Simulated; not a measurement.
Consider Cu(111).

The structure is that after relaxation.

The cell holds 4 atoms: 4 Cu. Its edges and angles: a = 2.553 Å, b = 2.553 Å, c = 24.253 Å, α = 90.0°, β = 90.0°, γ = 60.0°. Vacuum lies along c.

```
Cu
1.0
     2.55266    0.00000    0.00000
     1.27633    2.21066    0.00000
     0.00000    0.00000   24.25270
Cu
4
Direct
  0.00000 0.00000 0.37109
  0.33333 0.33333 0.45703
  0.66667 0.66667 0.54505
  0.00000 0.00000 0.63275
```

Method: plane-wave DFT, RPBE, built-in PAW. Settings: cutoff 420 eV, 13×13×1 k-mesh, smearing width 0.1 eV, metal Cu, face 111, adsorbate Ba, site fcc, 4 layers, coverage 0, PAW set soft 2. Values taken over the cell's volume include its vacuum.

Running mean over 2.084 Å of the planar mean; the ramp of the sawtooth is left out.

**Question.** Give the electron's electrostatic potential energy less the Fermi level against z at this level of theory.

In the vacuum the potential turns flat, and its height over the Fermi level, 4.67 eV, is the work function of the face beside that plateau.

The electron's electrostatic potential energy less the Fermi level by z:

z (Å), electron's electrostatic potential energy less the Fermi level (eV) and a bar from the least value:
```
        3       4.65 ##############################
        4       4.65 ##############################
        5       4.64 ##############################
        6       4.59 ##############################
        7       3.97 ############################
        8      -2.82 #############
        9      -8.56 #
       10      -8.82 
       11      -8.89 
       12      -8.43 #
       13      -8.80 
       14      -8.47 #
       15      -8.57 #
       16      -6.05 ######
       17       2.89 ##########################
       18       4.54 ##############################
       19       4.66 ##############################
       20       4.67 ##############################
       21       4.67 ##############################
```

Wall times in the study that this comes from, which may hold more runs than are used here, all on 4 threads of Arm Neoverse V2, shared host:

| run | level | formula | atoms | k-mesh | cutoff | wall time |
| --- | --- | --- | --- | --- | --- | --- |
| relaxation of atoms | RPBE | Cu | 4 | 13×13×1 | 420 eV | 12 s |
| relaxation of atoms | RPBE | BaCu36 | 37 | 5×5×1 | 420 eV | 25 min |
| relaxation of atoms and DOS | RPBE | BaCu16 | 17 | 7×7×1 | 420 eV | 6.1 min |
| SCF | PBE | BaCu16 | 17 | 7×7×1 | 420 eV | 67 s |
| SCF | PBE | BaCu16 | 17 | 7×7×1 | 1251.7 eV | 4.3 min |
| SCF | revPBE | BaCu16 | 17 | 7×7×1 | 420 eV | 76 s |
| SCF | RPBE | BaCu16 | 17 | 7×7×1 | 420 eV | 74 s |
| relaxation of atoms and DOS (altered settings) | RPBE | BaCu16 | 17 | 7×7×1 | 420 eV | 19 min |
| relaxation of atoms (altered settings) | RPBE | Cu | 4 | 13×13×1 | 420 eV | 13 s |

[Logs are printed without paths, hosts, clocks, repeated set-up lines and the standing remarks that a program may print on its own settings, such as how far it seeks lower states.]

[Hosts, paths, dates, database ids (printed as entryN), source tags and the programs' standing remarks are cut or masked in the printed files.]

[Maps of the electrostatic potential energy from the program leave out the sawtooth potential of an applied field or a dipole correction, so their vacuum need not be flat; planar profiles and work functions include it.]
